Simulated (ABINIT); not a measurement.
**CsMgF3 (Pm-3m): a self-consistent loop beyond G0W0, cycle by cycle**

Wanted: G0W0 and self-consistent gaps of CsMgF3 (Pm-3m), with the cost of the cycles.

Main program and level: ABINIT 10.8.3; LDA and many-body steps on it, plane waves.

## (1) The starting structure

It takes space group Pm-3m (No. 221, cubic). Conventional cell: a = 4.252 Å, b = 4.252 Å, c = 4.252 Å, α = 90.00°, β = 90.00°, γ = 90.00°. Nearest to Cs lie 12 F at 3.01 Å. Nearest to Mg lie 6 F at 2.13 Å. Nearest to F lie 2 Mg at 2.13 Å and 4 Cs at 3.01 Å. Farther neighbours and most contacts between anions are not listed.

The cell and positions are those that the Materials Project relaxed with its own functionals (PBE, PBE+U or r2SCAN), kept fixed. Spin-orbit coupling is left out unless a step names it.

## (2) Empty states on the mesh, 2×2×2 mesh, 76 bands

This step: ABINIT 10.8.3; DFT, LDA, plane waves, norm-conserving pseudopotentials.

The sums over transitions need many empty states on a uniform mesh; this step solves for them.

Input file run.abi:

```
acell 3*1.0 Angstrom
rprim 
  4.252307000000 0.000000000000 0.000000000000
  0.000000000000 4.252307000000 0.000000000000
  0.000000000000 0.000000000000 4.252307000000
ntypat 3
znucl 55 12 9
natom 5
typat 1 2 3 3 3
xred 
  0.000000000000 0.000000000000 0.000000000000
  0.500000000000 0.500000000000 0.500000000000
  0.000000000000 0.500000000000 0.500000000000
  0.500000000000 0.000000000000 0.500000000000
  0.500000000000 0.500000000000 0.000000000000
pp_dirpath "pseudos"
pseudos "Cs.upf, Mg.upf, F.upf"
ecut 38
ngkpt 2 2 2
nshiftk 1
shiftk 0 0 0
kptopt 1
chksymbreak 0
iscf -2
irdden 1
istwfk *1
nband 76
nbdbuf 6
tolwfr 1e-09
nstep 60
prtvol 0
indata_prefix "in"
outdata_prefix "out"
tmpdata_prefix "tmp"
```

Launch:

```
$ OMP_NUM_THREADS=1 mpirun -n 4 abinit run.abi > log
```

Numbers of over 12 decimals in the logs are rounded to 6 here.

The log of the run:

```text
.Version 10.8.3 of ABINIT. v10.8.2 released Aug 2026.

 Symmetries : space group Pm -3 m (#221); Bravais cP (primitive cubic)
[... echo of the input left out ...]
== DATASET  1 ==================================================================
-   mpi_nproc: 4, omp_nthreads: 1 (-1 if OMP is not activated)

--- !DatasetInfo
iteration_state: {dtset: 1, }
dimensions: {natom: 5, nkpt: 4, mband: 76, nsppol: 1, nspinor: 1, nspden: 1, mpw: 5846, }
cutoff_energies: {ecut:  38.0, pawecutdg:  -1.0, }
[...]
1.16750    1.22672    1.22672    1.22672    1.38467    1.38467    1.38467    1.40053
   1.43715    1.44201    1.44201    1.44201    1.46486    1.46486    1.46486    1.54033
   1.54039    1.55135    1.55216    1.55388
 prteigrs : prtvol=0 or 1, do not print more k-points.

== END DATASET(S) ==============================================================
================================================================================

 -outvars: echo values of variables after computation  --------
            nband          76
             nkpt           4
          spgroup         221
 [... the other variables as echoed above ...]

 Calculation completed.
```

Wall time 24 s (4 MPI ranks of Arm Neoverse N1, shared host); peak memory 0.32 GiB; 97 s of CPU time.

This step gave:

| Item | Value |
| --- | --- |
| gap | 6.388 eV |
| k of the valence top | 0, 0, 0 |
| k of the conduction bottom | 0, 0, 0 |
| least direct gap | 6.388 eV |
| k points computed | 4 |
| lowest point of the top converged band, above the valence top | 38.54 eV |

On this mesh the gap is 6.388 eV.

The density comes from a self-consistent run that is not shown.

## (3) Screening, 2×2×2 mesh, 70 bands, screening to 106.1 eV

The RPA dielectric matrix is built and inverted for each q.

This step: RPA screening on LDA, plane waves, norm-conserving pseudopotentials.

run.abi, as its differences from that of step 2:

```diff
@@ -23,10 +23,11 @@
 chksymbreak 0
-iscf -2
-irdden 1
 istwfk *1
-nband 76
-nbdbuf 6
-tolwfr 1e-09
-nstep 60
-prtvol 0
+occopt 1
+irdwfk 1
+optdriver 3
+nband 70
+ecuteps 3.9
+inclvkb 2
+awtr 1
+symchi 1
 indata_prefix "in"
```

The log of the run:

```text
.Version 10.8.3 of ABINIT. v10.8.2 released Aug 2026.

 Symmetries : space group Pm -3 m (#221); Bravais cP (primitive cubic)
[... echo of the input left out ...]
== DATASET  1 ==================================================================
-   mpi_nproc: 4, omp_nthreads: 1 (-1 if OMP is not activated)

--- !DatasetInfo
iteration_state: {dtset: 1, }
dimensions: {natom: 5, nkpt: 4, mband: 70, nsppol: 1, nspinor: 1, nspden: 1, mpw: 5846, }
cutoff_energies: {ecut:  38.0, pawecutdg:  -1.0, }
electrons: {nelect:   4.00000000E+01, charge:   0.00000000E+00, occopt:   1.00000000E+00, tsmear:   1.00000000E-02, }

 SCREENING: Calculation of the susceptibility and dielectric matrices

 Based on a program developped by R.W. Godby, V. Olevano, G. Onida, and L. Reining.
 Incorporated in ABINIT by V. Olevano, G.-M. Rignanese, and M. Torrent.
.Using double precision arithmetic ; gwpc =  8

[... cell and pseudopotentials left out ...]
--------------------------------------------------------------------------------

 ==== K-mesh for the wavefunctions ====
 Number of points in the irreducible wedge :     4
[... list of points left out ...]
 Together with 48 symmetry operations and time-reversal symmetry
 yields     8 points in the full Brillouin Zone.

 ==== Q-mesh for the screening function ====
 Number of points in the irreducible wedge :     4
[... list of points left out ...]
 Together with 48 symmetry operations and time-reversal symmetry
 yields     8 points in the full Brillouin Zone.

 setmesh: FFT mesh size selected  =    30x   30x   30
          total number of points  =        27000

 vcoul_init : cutoff-mode = AUXILIARY_FUNCTION
 q-points for optical limit:   1
     1)      0.000010    0.000020    0.000030

- screening: taking advantage of time-reversal symmetry
- Maximum band index for partially occupied states nbvw = 20
- Remaining bands to be divided among processors   nbcw = 50
- Number of bands treated by each node ~12

 Number of electrons calculated from density =   40.0000; Expected =   40.0000
 average of density, n =  0.077088
 r_s =    1.4576
 omega_plasma =   26.7825 [eV]

 calculating chi0 at frequencies [eV] :
  1    0.000000E+00    0.000000E+00
  2    0.000000E+00    2.678245E+01

--------------------------------------------------------------------------------
  q-point number  1        q = ( 0.000000, 0.000000, 0.000000) [r.l.u.]
--------------------------------------------------------------------------------
[... chi0 elements left out ...]
 For q-point:  0.000010 0.000020 0.000030
  dielectric constant =   2.4701
  dielectric constant without local fields =   2.7183

  Average fulfillment of the sum rule on Im[epsilon] for q-point    1 :     34.35  [%]
[... wings left out ...]
  q-point number  2        q = ( 0.500000, 0.000000, 0.000000) [r.l.u.]
--------------------------------------------------------------------------------
[... chi0 elements left out ...]
  Average fulfillment of the sum rule on Im[epsilon] for q-point    2 :     42.82  [%]

 [... 2 further q-points ...]
```

It took 16 s on 4 MPI ranks; peak memory 0.74 GiB; 63 s of CPU time.

Numbers from this step:

```yaml
eps_infinity_with_local_fields_on_this_mesh_along_the_program_s_q_direction: 2.470
the_same_without_local_fields: 2.718
plasma_frequency: 26.78 eV
plane_waves_in_the_screening_matrix: 179
```

Local fields lower ε∞ by 9 %. On a Γ-centred mesh this coarse the value itself is usually too large, while a short band sum pulls it down.

## (4) G0W0

The self-energy is evaluated for the states that the input lists, and the levels follow from it, in one-shot runs by the linearised quasiparticle equation.

This step: G0W0 on LDA, plane waves, norm-conserving pseudopotentials.

run.abi, as its differences from that of step 3:

```diff
@@ -26,8 +26,15 @@
 irdwfk 1
-optdriver 3
+optdriver 4
 nband 70
+gwcalctyp 0
+ecutsigx 38
+symsigma 1
+nkptgw 1
+kptgw 
+  0.0000000000 0.0000000000 0.0000000000
+bdgw 
+  18 23
 ecuteps 3.9
-inclvkb 2
-awtr 1
-symchi 1
+irdscr 1
+ppmodel 1
 indata_prefix "in"
```

The log of the run:

```text
.Version 10.8.3 of ABINIT. v10.8.2 released Aug 2026.

 Symmetries : space group Pm -3 m (#221); Bravais cP (primitive cubic)
[... echo of the input left out ...]
== DATASET  1 ==================================================================
-   mpi_nproc: 4, omp_nthreads: 1 (-1 if OMP is not activated)

--- !DatasetInfo
iteration_state: {dtset: 1, }
dimensions: {natom: 5, nkpt: 4, mband: 70, nsppol: 1, nspinor: 1, nspden: 1, mpw: 5846, }
cutoff_energies: {ecut:  38.0, pawecutdg:  -1.0, }
electrons: {nelect:   4.00000000E+01, charge:   0.00000000E+00, occopt:   1.00000000E+00, tsmear:   1.00000000E-02, }

 SIGMA: Calculation of the GW corrections

 Based on a program developped by R.W. Godby, V. Olevano, G. Onida, and L. Reining.
 Incorporated in ABINIT by V. Olevano, G.-M. Rignanese, and M. Torrent.
.Using double precision arithmetic ; gwpc =  8

[... cell and pseudopotentials left out ...]
--------------------------------------------------------------------------------

 ==== K-mesh for the wavefunctions ====
 Number of points in the irreducible wedge :     4
[... list of points left out ...]
 Together with 48 symmetry operations and time-reversal symmetry
 yields     8 points in the full Brillouin Zone.

 ==== Q-mesh for screening function ====
 Number of points in the irreducible wedge :     4
[... list of points left out ...]
 Together with 48 symmetry operations and time-reversal symmetry
 yields     8 points in the full Brillouin Zone.

 vcoul_init : cutoff-mode = AUXILIARY_FUNCTION
 q-points for optical limit:   1
     1)      0.000010    0.000020    0.000030
 setmesh: FFT mesh size selected  =    45x   45x   45
          total number of points  =        91125

 Number of electrons calculated from density =   40.0000; Expected =   40.0000
 average of density, n =  0.077088
 r_s =    1.4576
 omega_plasma =   26.7825 [eV]

 === KS Band Gaps ===
  >>>> For spin  1
   Minimum direct gap =   6.3877 [eV], located at k-point      :   0.0000  0.0000  0.0000
   Fundamental gap    =   6.3877 [eV], Top of valence bands at :   0.0000  0.0000  0.0000
                                       Bottom of conduction at :   0.0000  0.0000  0.0000
 SIGMA fundamental parameters:
 PLASMON POLE MODEL  1
 number of plane-waves for SigmaX                 5743
 number of plane-waves for SigmaC and W            179
 number of plane-waves for wavefunctions          5743
 number of bands                                    70
 number of independent spin polarizations            1
 number of spinorial components                      1
 number of k-points in IBZ                           4
 number of q-points in IBZ                           4
 number of symmetry operations                      48
 number of k-points in BZ                            8
 number of q-points in BZ                            8
 number of frequencies for dSigma/dE                 9
 frequency step for dSigma/dE [eV]                0.25
 number of omega for Sigma on real axis              0
 max omega for Sigma on real axis  [eV]           0.00
 zcut for avoiding poles [eV]                     0.10

 EPSILON^-1 parameters (SCR file):
 dimension of the eps^-1 matrix on file            179
 dimension of the eps^-1 matrix used               179
 number of plane-waves for wavefunctions          5743
 number of bands                                    70
 number of q-points in IBZ                           4
 number of frequencies                               2
 number of real frequencies                          1
 number of imag frequencies                          1

 matrix elements of self-energy operator (all in [eV])

 Perturbative Calculation

--- !SelfEnergy_ee
iteration_state: {dtset: 1, }
kpoint     : [   0.000,    0.000,    0.000, ]
spin       : 1
KS_gap     :    6.388
QP_gap     :   10.206
Delta_QP_KS:    3.818
data: !SigmaeeData |
     Band     E0 <VxcDFT>   SigX SigC(E0)      Z dSigC/dE  Sig(E)    E-E0       E
       18   0.605 -21.315 -28.249   4.890   0.811  -0.234 -22.972  -1.657  -1.052
       19   0.605 -21.315 -28.249   4.890   0.811  -0.234 -22.972  -1.657  -1.052
       20   0.605 -21.315 -28.249   4.890   0.811  -0.234 -22.972  -1.657  -1.052
       21   6.993 -11.420  -6.098  -2.868   0.880  -0.136  -9.259   2.161   9.154
       22   9.067  -9.117  -4.141  -2.832   0.880  -0.136  -7.230   1.887  10.954
       23   9.067  -9.117  -4.141  -2.832   0.880  -0.136  -7.230   1.887  10.954

== END DATASET(S) ==============================================================
================================================================================

 -outvars: echo values of variables after computation  --------
           etotal      0.0000000000E+00
            nband          70
             nkpt           4
          spgroup         221
 [... the other variables as echoed above ...]

 Calculation completed.
```

It took 6.8 s on 4 MPI ranks; peak memory 0.68 GiB; 27 s of CPU time.

This step gave:

| Quantity | Value |
| --- | --- |
| G0W0 gap on the points computed | 10.21 eV |
| starting gap on the mesh | 6.388 eV |
| k of the valence top | 0, 0, 0 |
| k of the conduction bottom | 0, 0, 0 |
| Z at the valence top | 0.811 |
| Z at the conduction bottom | 0.88 |
| least direct G0W0 gap on the computed points | 10.21 eV |

The gap on the mesh goes from 6.39 eV to 10.21 eV, a correction of +3.82 eV.

## (5) evGW0, cycle 1

This step: evGW0 on LDA, plane waves, norm-conserving pseudopotentials.

run.abi, as its differences from that of step 4:

```diff
@@ -28,10 +28,16 @@
 nband 70
-gwcalctyp 0
+gwcalctyp 10
 ecutsigx 38
 symsigma 1
-nkptgw 1
+nkptgw 4
 kptgw 
   0.0000000000 0.0000000000 0.0000000000
+  0.5000000000 0.0000000000 0.0000000000
+  0.5000000000 0.5000000000 0.0000000000
+  0.5000000000 0.5000000000 0.5000000000
 bdgw 
-  18 23
+  9 26
+  9 26
+  9 26
+  9 26
 ecuteps 3.9
```

The log of the run:

```text
.Version 10.8.3 of ABINIT. v10.8.2 released Aug 2026.

 Symmetries : space group Pm -3 m (#221); Bravais cP (primitive cubic)
[... echo of the input left out ...]
== DATASET  1 ==================================================================
-   mpi_nproc: 4, omp_nthreads: 1 (-1 if OMP is not activated)

--- !DatasetInfo
iteration_state: {dtset: 1, }
dimensions: {natom: 5, nkpt: 4, mband: 70, nsppol: 1, nspinor: 1, nspden: 1, mpw: 5846, }
cutoff_energies: {ecut:  38.0, pawecutdg:  -1.0, }
electrons: {nelect:   4.00000000E+01, charge:   0.00000000E+00, occopt:   1.00000000E+00, tsmear:   1.00000000E-02, }

 SIGMA: Calculation of the GW corrections

 Based on a program developped by R.W. Godby, V. Olevano, G. Onida, and L. Reining.
 Incorporated in ABINIT by V. Olevano, G.-M. Rignanese, and M. Torrent.
.Using double precision arithmetic ; gwpc =  8

[... cell and pseudopotentials left out ...]
--------------------------------------------------------------------------------

 ==== K-mesh for the wavefunctions ====
 Number of points in the irreducible wedge :     4
[... list of points left out ...]
 Together with 48 symmetry operations and time-reversal symmetry
 yields     8 points in the full Brillouin Zone.

 ==== Q-mesh for screening function ====
 Number of points in the irreducible wedge :     4
[... list of points left out ...]
 Together with 48 symmetry operations and time-reversal symmetry
 yields     8 points in the full Brillouin Zone.

 vcoul_init : cutoff-mode = AUXILIARY_FUNCTION
 q-points for optical limit:   1
     1)      0.000010    0.000020    0.000030
 setmesh: FFT mesh size selected  =    45x   45x   45
          total number of points  =        91125

 Number of electrons calculated from density =   40.0000; Expected =   40.0000
[...]
--- !SelfEnergy_ee
iteration_state: {dtset: 1, }
kpoint     : [   0.500,    0.500,    0.000, ]
spin       : 1
KS_gap     :    9.056
QP_gap     :   13.102
Delta_QP_KS:    4.046
data: !SigmaeeData |
     Band     E_DFT   <VxcDFT>   E(N-1)  <Hhartree>   SigX  SigC[E(N-1)]    Z     dSigC/dE  Sig[E(N)]  DeltaE  E(N)_pert E(N)_diago
[...]
--- !SelfEnergy_ee
iteration_state: {dtset: 1, }
kpoint     : [   0.500,    0.500,    0.500, ]
spin       : 1
KS_gap     :    8.848
QP_gap     :   12.619
Delta_QP_KS:    3.771
data: !SigmaeeData |
     Band     E_DFT   <VxcDFT>   E(N-1)  <Hhartree>   SigX  SigC[E(N-1)]    Z     dSigC/dE  Sig[E(N)]  DeltaE  E(N)_pert E(N)_diago
[...]
25    14.814   -10.931    14.814    25.745    -5.046    -3.162     0.865    -0.156    -8.575     2.357    17.171    17.538
       26    14.814   -10.931    14.814    25.745    -5.046    -3.162     0.865    -0.156    -8.575     2.357    17.171    17.538

 New Fermi energy :        1.471616E-01 Ha ,    4.004471E+00 eV

 === QP Band Gaps ===
  >>>> For spin  1
   Minimum direct gap =  10.8866 [eV], located at k-point      :   0.0000  0.0000  0.0000
   Fundamental gap    =  10.8866 [eV], Top of valence bands at :   0.0000  0.0000  0.0000
                                       Bottom of conduction at :   0.0000  0.0000  0.0000

 writing QP data on file : out_QPS

 Convergence of QP corrections
 >>>>> For spin  1 <<<<<
.  kptgw no:  1; Maximum DeltaE = (  -1.818  -0.000) for band index: 17
.  kptgw no:  2; Maximum DeltaE = (  -1.885   0.000) for band index: 13
.  kptgw no:  3; Maximum DeltaE = (  -1.738   0.000) for band index: 18
.  kptgw no:  4; Maximum DeltaE = (  -1.744  -0.000) for band index: 16

== END DATASET(S) ==============================================================
================================================================================

 -outvars: echo values of variables after computation  --------
           etotal      0.0000000000E+00
            nband          70
             nkpt           4
          spgroup         221
 [... the other variables as echoed above ...]

 Calculation completed.
```

Run time: 32 s. Hardware: 4 MPI ranks; peak memory 1.1 GiB.

Numbers from this step:

```yaml
quasiparticle_gap_on_the_mesh: 10.89 eV
gap_of_the_density_functional_on_the_mesh: 6.388 eV
k_of_the_valence_top: 0, 0, 0
k_of_the_conduction_bottom: 0, 0, 0
z_at_the_valence_top: 0.811
z_at_the_conduction_bottom: 0.88
least_direct_quasiparticle_gap_on_the_computed_points: 10.89 eV
```

Against G0W0 in ABINIT (2×2×2 mesh, 70 bands, screening to 106.1 eV, Godby-Needs plasmon pole), the gap moves by +0.681 eV. This first cycle still uses the starting levels; it takes the full correction, at all points of the mesh, and its linearised value is 10.206 eV.

## (6) evGW0, cycle 2

The corrected levels of the last cycle go back in.

run.abi, as its differences from that of step 5:

```diff
@@ -45,2 +45,3 @@
 ppmodel 1
+irdqps 1
 indata_prefix "in"
```

The log of the run:

```text
.Version 10.8.3 of ABINIT. v10.8.2 released Aug 2026.

 Symmetries : space group Pm -3 m (#221); Bravais cP (primitive cubic)
[... echo of the input left out ...]
== DATASET  1 ==================================================================
-   mpi_nproc: 4, omp_nthreads: 1 (-1 if OMP is not activated)

--- !DatasetInfo
iteration_state: {dtset: 1, }
dimensions: {natom: 5, nkpt: 4, mband: 70, nsppol: 1, nspinor: 1, nspden: 1, mpw: 5846, }
cutoff_energies: {ecut:  38.0, pawecutdg:  -1.0, }
[...]
.  kptgw no:  2; Maximum DeltaE = (   0.054   0.000) for band index: 16
.  kptgw no:  3; Maximum DeltaE = (   0.058  -0.000) for band index: 16
.  kptgw no:  4; Maximum DeltaE = (   0.042  -0.000) for band index: 16

== END DATASET(S) ==============================================================
================================================================================

 -outvars: echo values of variables after computation  --------
           etotal      0.0000000000E+00
            nband          70
             nkpt           4
          spgroup         221
 [... the other variables as echoed above ...]

 Calculation completed.
```

It took 32 s on 4 MPI ranks; peak memory 1.1 GiB.

This step gave:

```yaml
quasiparticle_gap_on_the_mesh: 10.75 eV
gap_of_the_density_functional_on_the_mesh: 6.388 eV
k_of_the_valence_top: 0, 0, 0
k_of_the_conduction_bottom: 0, 0, 0
least_direct_quasiparticle_gap_on_the_computed_points: 10.75 eV
```

Against the cycle before, the gap moves by −0.135 eV.

## (7) evGW0, cycle 3

run.abi is that of step 6.

The log of the run:

```text
.Version 10.8.3 of ABINIT. v10.8.2 released Aug 2026.

 Symmetries : space group Pm -3 m (#221); Bravais cP (primitive cubic)
[... echo of the input left out ...]
== DATASET  1 ==================================================================
-   mpi_nproc: 4, omp_nthreads: 1 (-1 if OMP is not activated)

--- !DatasetInfo
iteration_state: {dtset: 1, }
dimensions: {natom: 5, nkpt: 4, mband: 70, nsppol: 1, nspinor: 1, nspden: 1, mpw: 5846, }
cutoff_energies: {ecut:  38.0, pawecutdg:  -1.0, }
[...]
.  kptgw no:  2; Maximum DeltaE = (  -0.002   0.000) for band index: 16
.  kptgw no:  3; Maximum DeltaE = (  -0.003  -0.000) for band index: 16
.  kptgw no:  4; Maximum DeltaE = (  -0.000  -0.000) for band index: 16

== END DATASET(S) ==============================================================
================================================================================

 -outvars: echo values of variables after computation  --------
           etotal      0.0000000000E+00
            nband          70
             nkpt           4
          spgroup         221
 [... the other variables as echoed above ...]

 Calculation completed.
```

Wall time 32 s (4 MPI ranks); peak memory 1.1 GiB.

Numbers from this step:

- quasiparticle gap on the mesh: 10.75 eV
- gap of the density functional on the mesh: 6.388 eV
- k of the valence top: 0, 0, 0
- k of the conduction bottom: 0, 0, 0
- least direct quasiparticle gap on the computed points: 10.75 eV

Against the cycle before, the gap moves by −0.002 eV.

[end of part 1 of 3]

[Paths, hosts, dates, memory and timing lines, banners, echoed tables and standing remarks are left out of the program output.]

[Logs are printed without paths, hosts, clocks, repeated set-up lines and the standing remarks that a program may print on its own settings, such as how far it seeks lower states.]

[Runs of the session that timed out or met a known fault of the program may be left out.]

[Hosts, paths, dates, database ids (printed as entryN), source tags and the programs' standing remarks are cut or masked in the printed files.]

[G0W0 gaps are taken among the corrected bands and points alone; a level outside them can change the order at an edge.]

[Where the unnamed code stands beside ABINIT at settings called matched, ABINIT's density can come from a denser mesh and the files from another edition; pairs whose starting gaps differed by over 0.03 eV were left out, so agreement reads better than it is.]
